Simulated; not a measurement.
# AlN (P6_3mc): the host for defect calculations, part 3 of 3

Aim: the runs on the perfect crystal AlN (P6_3mc) that a defect calculation needs first.

Plane-wave PAW DFT, LDA; relaxation of the defect-free supercell from its symmetric sites (the session's first sound run).

So far: Set-up; Defect free supercell relaxed from its symmetric sites; Defect free supercell relaxed from displaced atoms.

### Step 3. Defect free supercell relaxed from displaced atoms (continued)

Level of this step: plane-wave PAW DFT, LDA; relaxation of the defect-free supercell from random displacements, a test of the host's stability.

Relaxation path:

| step | energy less that of the first step (eV) | largest force component (eV/Å) |
| --- | --- | --- |
| 1 | 0.0000 | 4.2614 |
| 2 | -4.7997 | 2.1297 |
| 3 | -7.1555 | 0.0243 |
| 4 | -7.1555 | 0.0242 |
| 5 | -7.1559 | 0.0004 |

The relaxation ends 75 meV an atom lower than the displaced start, with a largest force component of 4.3e-4 eV/Å.

### Step 4. Outcome

- supercell relaxed in its symmetry less the displaced and relaxed one: 0.000 eV

The energy fell by 7.156 eV from the randomly displaced start; the atoms end within 0.005 Å of the sites as typed, once the mean shift is taken out. The displaced cell ends within 0.01 eV of the symmetric one relaxed in its symmetry, so no lower structure shows in this supercell. All at zero temperature.

What the underlying runs cost (relaxation of atoms, LDA, AlN, 96 atoms, k-mesh 1×1×1, cutoff 750 eV): 2 runs, 5.8 to 15 s each, on 4 threads of AMD EPYC 9R45 (Zen 5), shared host.

[Hosts, paths, dates, database ids (printed as entryN), source tags and the programs' standing remarks are cut or masked in the printed files.]

[Runs of the host that timed out are not shown.]

[For some hosts the program warned that the k-mesh of the response run may be too coarse for force constants and the static dielectric constant; such warnings are not always shown.]
